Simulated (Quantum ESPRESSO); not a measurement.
# BeCdO2 (invented, CuAu-ordered zincblende type): band edges, effective masses and transport, part 4 of 7

Wanted: the gap, valleys, effective masses and constant-relaxation-time transport of BeCdO2 (invented, CuAu-ordered zincblende type).

Quantum ESPRESSO 7.5; DFT PBE, scalar-relativistic, plane waves, GBRV ultrasoft pseudopotentials.

So far, gap on the ground-state mesh (eV): step 2 (a first look on a coarse mesh) 0.812; step 3 (relaxation) 0.896. The relaxed cell has a = 3.015, c = 4.870 Å (conventional setting).

## 5. Band mesh and path

Transport needs the bands over the whole zone. They are solved at fixed density on 18×18×10 points, with empty bands.

nscf.in reads:

```
 &control
  verbosity = 'high'
    calculation='nscf',
    prefix='x',
    outdir='./tmp',
    pseudo_dir='./pseudo',
 /
 &system
  nbnd = 24
    ibrav=0,
    nat=4,
    ntyp=3,
    ecutwfc=45.0,
    ecutrho=270.0,
    occupations='fixed',
 /
 &electrons
  diago_full_acc = .true.
  diago_thr_init = 1.0d-9
    conv_thr=1.0d-12,
    mixing_beta=0.7,
    electron_maxstep=100,
 /
ATOMIC_SPECIES
 Be      9.0122  Be.upf
 Cd    112.4140  Cd.upf
 O      15.9990  O.upf
CELL_PARAMETERS angstrom
     3.014934969    0.000000000    0.000000000
     0.000000000    3.014934969    0.000000000
     0.000000000    0.000000000    4.869757661
ATOMIC_POSITIONS crystal
 Be     0.000000000   0.000000000   0.000000000
 Cd     0.500000000   0.500000000   0.500000000
 O      0.000000000   0.500000000   0.171344357
 O      0.500000000   0.000000000   0.828655643
K_POINTS automatic
 18 18 10 0 0 0
```

Launch:

```console
$ OMP_NUM_THREADS=1 mpirun -n 4 pw.x -nk 4 -in nscf.in > nscf.out
```

Log:

```text
[banner, memory and clock lines left out]
Program PWSCF v.7.5

     Atomic positions and unit cell read from directory:
     ./tmp/x.save/

     Message from routine setup:
     using ibrav=0 with symmetry is DISCOURAGED, use correct ibrav instead

     G-vector sticks info

     bravais-lattice index     =            0
     lattice parameter (alat)  =       5.6974  a.u.
     unit-cell volume          =     298.7169 (a.u.)^3
     number of atoms/cell      =            4
     number of atomic types    =            3
     number of electrons       =        28.00
     number of Kohn-Sham states=           24
     kinetic-energy cutoff     =      45.0000  Ry
     charge density cutoff     =     270.0000  Ry
     Exchange-correlation= SLA  PW   PBE  PBE
                           (   1   4   3   4   0   0   0)

     celldm(1)=   5.697401  celldm(2)=   0.000000  celldm(3)=   0.000000
     celldm(4)=   0.000000  celldm(5)=   0.000000  celldm(6)=   0.000000

     crystal axes: (cart. coord. in units of alat)
               a(1) = (   1.000000   0.000000   0.000000 )
               a(2) = (   0.000000   1.000000   0.000000 )
               a(3) = (   0.000000   0.000000   1.615212 )

     reciprocal axes: (cart. coord. in units 2 pi/alat)
               b(1) = (  1.000000  0.000000  0.000000 )
               b(2) = (  0.000000  1.000000  0.000000 )
               b(3) = (  0.000000  0.000000  0.619114 )

     PseudoPot. # 1 for Be read from file:
     ./pseudo/Be.upf
     Pseudo is Ultrasoft, Zval =  4.0
     Using radial grid of  769 points,  6 beta functions with:
                l(1) =   0
                l(2) =   0
                l(3) =   0
                l(4) =   1
                l(5) =   1
                l(6) =   2
     Q(r) pseudized with 10 coefficients,  rinner =    1.000   1.000   1.000
                                                       1.000   1.000

     PseudoPot. # 2 for Cd read from file:
     ./pseudo/Cd.upf
     Pseudo is Ultrasoft + core correction, Zval = 12.0
     Using radial grid of  889 points,  6 beta functions with:
                l(1) =   0
                l(2) =   0
                l(3) =   1
                l(4) =   1
                l(5) =   2
                l(6) =   2
     Q(r) pseudized with  6 coefficients,  rinner =    1.000   1.000   1.000
                                                       1.000   1.000

     PseudoPot. # 3 for O  read from file:
     ./pseudo/O.upf
     Pseudo is Ultrasoft + core correction, Zval =  6.0
     Using radial grid of  737 points,  5 beta functions with:
                l(1) =   0
                l(2) =   0
                l(3) =   1
                l(4) =   1
                l(5) =   2
     Q(r) pseudized with  8 coefficients,  rinner =    0.900   0.900   0.900
                                                       0.900   0.900

     atomic species   valence    mass     pseudopotential
     Be                4.00     9.01220     Be( 1.00)
     Cd               12.00   112.41400     Cd( 1.00)
     O                 6.00    15.99900     O ( 1.00)

      8 Sym. Ops. (no inversion) found

   Cartesian axes

     site n.     atom                  positions (alat units)
         1        Be     tau(   1) = (   0.0000000   0.0000000   0.0000000  )
         2        Cd     tau(   2) = (   0.5000000   0.5000000   0.8076058  )
         3        O      tau(   3) = (   0.0000000   0.5000000   0.2767574  )
         4        O      tau(   4) = (   0.5000000   0.0000000   1.3384541  )

   Crystallographic axes

     site n.     atom                  positions (cryst. coord.)
         1        Be     tau(   1) = (  0.0000000  0.0000000  0.0000000  )
         2        Cd     tau(   2) = (  0.5000000  0.5000000  0.5000000  )
         3        O      tau(   3) = (  0.0000000  0.5000000  0.1713444  )
         4        O      tau(   4) = (  0.5000000  0.0000000  0.8286556  )

     number of k points=   330
                       cart. coord. in units 2pi/alat
        k(    1) = (   0.0000000   0.0000000   0.0000000), wk =   0.0006173
        k(    2) = (   0.0000000   0.0000000   0.0619114), wk =   0.0012346
        k(    3) = (   0.0000000   0.0000000   0.1238228), wk =   0.0012346
        k(    4) = (   0.0000000   0.0000000   0.1857342), wk =   0.0012346
        k(    5) = (   0.0000000   0.0000000   0.2476456), wk =   0.0012346
        k(    6) = (   0.0000000   0.0000000  -0.3095570), wk =   0.0006173
        [...]

                       cryst. coord.
        k(    1) = (   0.0000000   0.0000000   0.0000000), wk =   0.0006173
        k(    2) = (   0.0000000   0.0000000   0.1000000), wk =   0.0012346
        k(    3) = (   0.0000000   0.0000000   0.2000000), wk =   0.0012346
        k(    4) = (   0.0000000   0.0000000   0.3000000), wk =   0.0012346
        k(    5) = (   0.0000000   0.0000000   0.4000000), wk =   0.0012346
        k(    6) = (   0.0000000   0.0000000  -0.5000000), wk =   0.0006173
        [...]

     Dense  grid:    22337 G-vectors     FFT dimensions: (  30,  30,  50)

     Smooth grid:    12143 G-vectors     FFT dimensions: (  25,  25,  40)

     Dynamical RAM for                 wfc:       0.56 MB

     Dynamical RAM for     wfc (w. buffer):       0.56 MB

     Dynamical RAM for           str. fact:       1.02 MB

     Dynamical RAM for           local pot:       0.00 MB

     Dynamical RAM for          nlocal pot:       1.35 MB

     Dynamical RAM for                qrad:       3.96 MB

     Dynamical RAM for          rho,v,vnew:       2.05 MB

     Dynamical RAM for           G-vectors:       1.37 MB

     Dynamical RAM for          h,s,v(r/c):       0.11 MB

     Dynamical RAM for          <psi|beta>:       0.02 MB

     Dynamical RAM for                 psi:       1.12 MB

     Dynamical RAM for                hpsi:       1.12 MB

     Dynamical RAM for                spsi:       1.12 MB

     Dynamical RAM for      wfcinit/wfcrot:       1.13 MB

     Dynamical RAM for           addusdens:      16.27 MB

     Check: negative core charge=   -0.000002

     The potential is recalculated from file :
     ./tmp/x.save/charge-density

     negative rho (up, down):  2.226E-02 0.000E+00
     Starting wfcs are   22 randomized atomic wfcs +    2 random wfcs

     Band Structure Calculation
     Davidson diagonalization with overlap

     Computing kpt #:     1  of    83 on this pool

     Computing kpt #:     2  of    83 on this pool

     Computing kpt #:     3  of    83 on this pool

     Computing kpt #:     4  of    83 on this pool

     Computing kpt #:     5  of    83 on this pool

     Computing kpt #:     6  of    83 on this pool

     Computing kpt #:     7  of    83 on this pool

     Computing kpt #:     8  of    83 on this pool

     Computing kpt #:     9  of    83 on this pool

     Computing kpt #:    10  of    83 on this pool

     Computing kpt #:    11  of    83 on this pool

     Computing kpt #:    12  of    83 on this pool

     Computing kpt #:    13  of    83 on this pool

     Computing kpt #:    14  of    83 on this pool

     Computing kpt #:    15  of    83 on this pool

     Computing kpt #:    16  of    83 on this pool

[...]
Computing kpt #:    76  of    83 on this pool

     Computing kpt #:    77  of    83 on this pool

     Computing kpt #:    78  of    83 on this pool

     Computing kpt #:    79  of    83 on this pool

     Computing kpt #:    80  of    83 on this pool

     Computing kpt #:    81  of    83 on this pool

     Computing kpt #:    82  of    83 on this pool

     Computing kpt #:    83  of    83 on this pool

     ethr =  1.00E-09,  avg # of iterations = 34.8

     End of band structure calculation

          k = 0.0000 0.0000 0.0000 (  1515 PWs)   bands (ev):

   -90.0510 -10.1648  -8.8170  -0.1030   0.2920   0.8496   0.8496   1.2100
     2.9968   4.8440   4.8440   6.0947   7.7038   7.7038   8.5999  14.0906
    18.6485  20.8884  21.0277  21.2172  21.2172  23.1493  23.1493  25.9635

          k = 0.0000 0.0000 0.0619 (  1511 PWs)   bands (ev):

   -90.0510 -10.1498  -8.8354  -0.1311   0.3042   0.8418   0.8418   1.2100
     3.0419   4.8812   4.8812   5.9681   7.6672   7.6672   8.8085  14.0588
    18.3320  20.7622  21.2021  21.2021  21.3323  23.1842  23.1842  25.7050

          k = 0.0000 0.0000 0.1238 (  1504 PWs)   bands (ev):

   -90.0510 -10.1083  -8.8856  -0.1960   0.3292   0.8216   0.8216   1.2101
     3.1620   4.9823   4.9823   5.6887   7.5671   7.5671   9.3232  13.9643
    17.6114  20.7204  21.1664  21.1664  21.7290  23.2691  23.2691  25.1548

          k = 0.0000 0.0000 0.1857 (  1500 PWs)   bands (ev):

   -90.0509 -10.0520  -8.9528  -0.2647   0.3516   0.7973   0.7973   1.2102
     3.3168   5.1174   5.1174   5.3996   7.4327   7.4327   9.9619  13.8089
    16.8220  20.7276  21.1291  21.1291  22.0560  23.3626  23.3626  24.6038

     [... levels at further points cut ...]
          k =-0.5000-0.5000-0.3096 (  1528 PWs)   bands (ev):

   -90.0506  -8.9533  -8.9533  -0.0853   0.8078   0.8078   0.9374   1.4908
     3.1188   4.3158   4.8890   5.0794   5.0794   6.1315  14.6430  14.6430
    16.4687  17.7468  18.3516  18.3516  22.6518  23.0826  23.6997  24.0434

     highest occupied, lowest unoccupied level (ev):     7.7038    8.5999

     XML data file, pseudopotentials, collected wavefunctions
```

The job ended after 31 s (4 MPI ranks of Arm Neoverse V2, shared host; peak memory 0.09 GiB; 2.1 min of CPU time).

This step gave:

- gap on the band mesh: 0.8961 eV

(Part 4 of 7 ends here.)

[Launcher and loader lines and one remark on files are left out of these logs.]

[Logs are printed without paths, hosts, clocks, repeated set-up lines and the standing remarks that a program may print on its own settings, such as how far it seeks lower states.]

[Hosts, paths, dates, database ids (printed as entryN), source tags and the programs' standing remarks are cut or masked in the printed files.]
